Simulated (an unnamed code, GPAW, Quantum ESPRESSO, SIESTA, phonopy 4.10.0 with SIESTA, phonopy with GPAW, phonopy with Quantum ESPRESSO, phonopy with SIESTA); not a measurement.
# K3SI (Pm-3m): modes at Γ in several programs, part 2 of 2

Wanted: relaxed cell and Γ modes of K3SI (Pm-3m), from more than one program.

Quantum ESPRESSO 7.5; DFT LDA, scalar-relativistic, plane waves, PseudoDojo norm-conserving pseudopotentials (first level; the others are named where they enter).

So far, highest optical zone-centre mode (no LO-TO term) (cm⁻¹): step 5 (force constants by phonopy, Quantum ESPRESSO LDA (own cell)) 259; step 8 (from forces to phonons, GPAW LDA (own cell)) 259.

The structure was built from a prototype and need not be the compound's stable phase.

### Step 11. Displaced cells, SIESTA LDA DZP (own cell)

forces.py reads:

```python
import os
import numpy as np
from ase.io import read, write
from ase.units import Rydberg
from ase.calculators.siesta import Siesta
from ase.calculators.siesta.parameters import Species
from glob import glob

def calculator(label):
    return Siesta(label='siesta', directory=label, command='mpirun -n 4 siesta < PREFIX.fdf > PREFIX.out', xc='PW92', basis_set='DZP',
                  energy_shift=0.005 * Rydberg, mesh_cutoff=800 * Rydberg, spin='non-polarized', pseudo_path=os.path.abspath('pseudo'), symlink_pseudos=True,
                  species=[Species(symbol=e, basis_set='DZP', pseudopotential=e + '.psml') for e in ['I', 'S', 'K']],
                  fdf_arguments={'kgrid.MonkhorstPack': ['4 0 0 0.0', '0 4 0 0.0', '0 0 4 0.0'], 'SCF.DM.Tolerance': 1e-6, 'MaxSCFIterations': 200, 'SCF.MustConverge': True,
                                 'ElectronicTemperature': '0.01 eV', 'SCF.Mixer.Weight': 0.2, 'SCF.Mixer.History': 8, 'Diag.ParallelOverK': True,
                                 'Grid.CellSampling': ['0.5 0.5 0.0', '0.5 0.0 0.5', '0.0 0.5 0.5']})

forces = []
for name in sorted(glob('POSCAR-*')):
    atoms = read(name, format='vasp')
    atoms.calc = calculator(name.replace('POSCAR', 'disp'))
    forces.append(atoms.get_forces())
    print(name, 'energy', round(atoms.get_potential_energy(), 6), 'eV  largest force', round(float(abs(forces[-1]).max()), 5), 'eV/A', flush=True)
np.save('forces.npy', np.array(forces))
```

POSCAR reads:

```
I  S  K 
 1.0000000000000000
     5.9047473999999998    0.0000000000000000    0.0000000000000000
     0.0000000000000000    5.9047473999999998    0.0000000000000000
     0.0000000000000000    0.0000000000000000    5.9047473999999998
 I   S   K  
   1   1   3
Direct
  0.0000000000000000  0.0000000000000000  0.0000000000000000
  0.5000000000000000  0.5000000000000000  0.5000000000000000
  0.5000000000000000  0.5000000000000000  0.0000000000000000
  0.5000000000000000  0.0000000000000000  0.5000000000000000
  0.0000000000000000  0.5000000000000000  0.5000000000000000
```

displace.py reads:

```python
import phonopy
from phonopy.interface.calculator import read_crystal_structure, write_supercells_with_displacements

cell, info = read_crystal_structure('POSCAR', interface_mode='vasp')
ph = phonopy.Phonopy(cell, supercell_matrix=[1, 1, 1], primitive_matrix='P')
ph.generate_displacements(distance=0.02)
write_supercells_with_displacements('vasp', ph.supercell, ph.supercells_with_displacements)
ph.save('phonopy_disp.yaml')
print(len(ph.supercells_with_displacements), 'displaced supercells of', len(ph.supercell), 'atoms')
```

The run is started by

```sh
$ python displace.py
$ python forces.py
```

Worked out from the results:

* net force left over, by displaced cell: 2.00e-5, 2.00e-4, 2.00e-5 eV/Å

The largest force components lie between 0.0068 and 0.11 eV/Å.

### Step 12. Force constants by phonopy, SIESTA LDA DZP (own cell)

phonons.py reads:

```python
import numpy as np
import phonopy

ph = phonopy.load('phonopy_disp.yaml', produce_fc=False, is_nac=False)
f = np.load('forces.npy')
ph.forces = f - f.mean(axis=1, keepdims=True)
ph.produce_force_constants()
ph.symmetrize_force_constants()
ph.run_qpoints([[0, 0, 0]])
print('THz', np.round(ph.qpoints.frequencies[0], 3))
ph.set_irreps([0, 0, 0], degeneracy_tolerance=0.05)
ph.show_irreps()
```

The run is started by

```sh
$ python phonons.py
```

Worked out from the results:

| Property | Result |
| --- | --- |
| highest optical zone-centre mode (no LO-TO term) | 288.3 cm⁻¹ |
| lowest optical zone-centre mode | -66.18 cm⁻¹ |

No LO-TO term; unit eigenvectors of the mass-weighted matrix. Modes at Γ, with each element's share of the kinetic energy (negative means imaginary):

```tsv
mode	frequency (cm⁻¹)	symmetry	I %	S %	K %
1	-66.2	T2u	0	0	100
2	-66.2	T2u	0	0	100
3	-66.2	T2u	0	0	100
4	-32.2	T1u	48	1	51
5	-32.2	T1u	48	1	51
6	-32.2	T1u	48	1	51
7	0.0	T1u	46	12	42
8	0.0	T1u	46	12	42
9	0.0	T1u	46	12	42
10	92.2	T1u	6	35	59
11	92.2	T1u	6	35	59
12	92.2	T1u	6	35	59
13	288.3	T1u	0	52	48
14	288.3	T1u	0	52	48
15	288.3	T1u	0	52	48
```

Displacements in mode 1 (-66.2 cm⁻¹), the largest set to 1:
```
I1   0.00  0.00  0.00
S2   0.00  0.00  0.00
K3   0.02 -1.00  0.00
K4  -0.02  0.00  0.00
K5   0.00  1.00  0.00
```

Displacements in mode 4 (-32.2 cm⁻¹), the largest set to 1:
```
I1  -0.03 -0.14  0.78
S2   0.01  0.05 -0.27
K3   0.04  0.17 -0.33
K4   0.04  0.06 -1.00
K5   0.01  0.17 -1.00
```

The highest optical mode goes from 259 cm⁻¹ in the first level to 288 cm⁻¹, in a cell 5.4 % larger.

### Step 13. Side by side: Quantum ESPRESSO LDA PseudoDojo 64 (own cell) and SIESTA LDA DZP (own cell)

Numbers from this step:

```
root-mean-square difference : 25.05 cm⁻¹
largest difference          : 38.55 cm⁻¹
```

Optical modes, paired by symmetry label. Frequencies side by side, by row:

```tsv
q (reciprocal lattice)	mode	Quantum ESPRESSO LDA PseudoDojo 64 (own cell) (cm⁻¹)	SIESTA LDA DZP (own cell) (cm⁻¹)
0 0 0	1	-34.16	-32.16
0 0 0	2	-34.16	-32.16
0 0 0	3	-34.16	-32.16
0 0 0	4	-27.63	-66.18
0 0 0	5	-27.63	-66.18
0 0 0	6	-27.63	-66.18
0 0 0	10	80.48	92.21
0 0 0	11	80.48	92.21
0 0 0	12	80.48	92.21
0 0 0	13	258.6	288.3
0 0 0	14	258.6	288.3
0 0 0	15	258.6	288.3
```

The largest difference on the solved modes is 38.5 cm⁻¹, 15 % of the first level's highest frequency, on a mode that goes from 28i to 66i cm⁻¹.

### Step 14. The ladder

Results are set side by side.

Optical modes at the zone centre, no LO-TO term. Levels:

```tsv
level	volume (Å³/atom)	highest (cm⁻¹)	median (cm⁻¹)	lowest optical (cm⁻¹)	imaginary modes
Quantum ESPRESSO LDA PseudoDojo 64 (own cell)	39.08	258.6	26.4	-34.2	6
GPAW LDA 500 (own cell)	39.08	258.8	26.3	-34.4	6
SIESTA LDA DZP (own cell)	41.17	288.3	30	-66.2	6
```

The highest mode spans 258.6 to 288.3 cm⁻¹ over the rows.

### Step 15. Results

```
space group after relaxation                                                   : Pm-3m
highest and lowest optical mode, Quantum ESPRESSO LDA PseudoDojo 64 (own cell) : 259 and -34 cm⁻¹
highest and lowest optical mode, GPAW LDA 500 (own cell)                       : 259 and -34 cm⁻¹
highest and lowest optical mode, SIESTA LDA DZP (own cell)                     : 288 and -66 cm⁻¹
highest optical zone-centre mode (no LO-TO term) (first level)                 : 258.6 cm⁻¹
```

What this shows: With Quantum ESPRESSO LDA the optical modes of K3SI at the zone centre run from 34i to 259 cm⁻¹, so the structure is a saddle point at this level. Without the LO-TO term the highest polar mode is the transverse one. Each in its own relaxed cell, GPAW LDA 500 misses Quantum ESPRESSO LDA PseudoDojo 64 by 0.070 %, and SIESTA LDA DZP, the farthest of those kept, misses it by 9.7 % of its highest frequency (root mean square). GPAW LDA 500 (own cell) and SIESTA LDA DZP (own cell) stand 9.6 % apart by the same measure. Imaginary modes count as negative numbers here; near zero a small change of the force constants moves a frequency far, so these shares overstate differences in soft modes and another measure could rank the levels otherwise. Where modes are paired by rank, a crossing of modes can hide larger changes than these shares show. Run on this crystal but set aside and not shown: SIESTA LDA DZP (a grid too coarse for forces; it missed the first level by 47 % in the root mean square). Every level has imaginary modes at the zone centre, so this structure is a saddle point. No LO-TO term was added to the displaced-cell results, so polar modes near Γ lack their splitting. These are harmonic frequencies at zero temperature: anharmonic shifts and linewidths and thermal expansion are left out. Spin-orbit coupling is left out, which can matter for the heavy elements here. The unnamed code's run uses PAW files made for PBE under another functional. The structure is a hypothetical one, built on a prototype.

[Host names and launcher messages were left out of these logs when they were recorded.]

[Logs are printed without paths, hosts, clocks, repeated set-up lines and the standing remarks that a program may print on its own settings, such as how far it seeks lower states.]

[Hosts, paths, dates, database ids (printed as entryN), source tags and the programs' standing remarks are cut or masked in the printed files.]
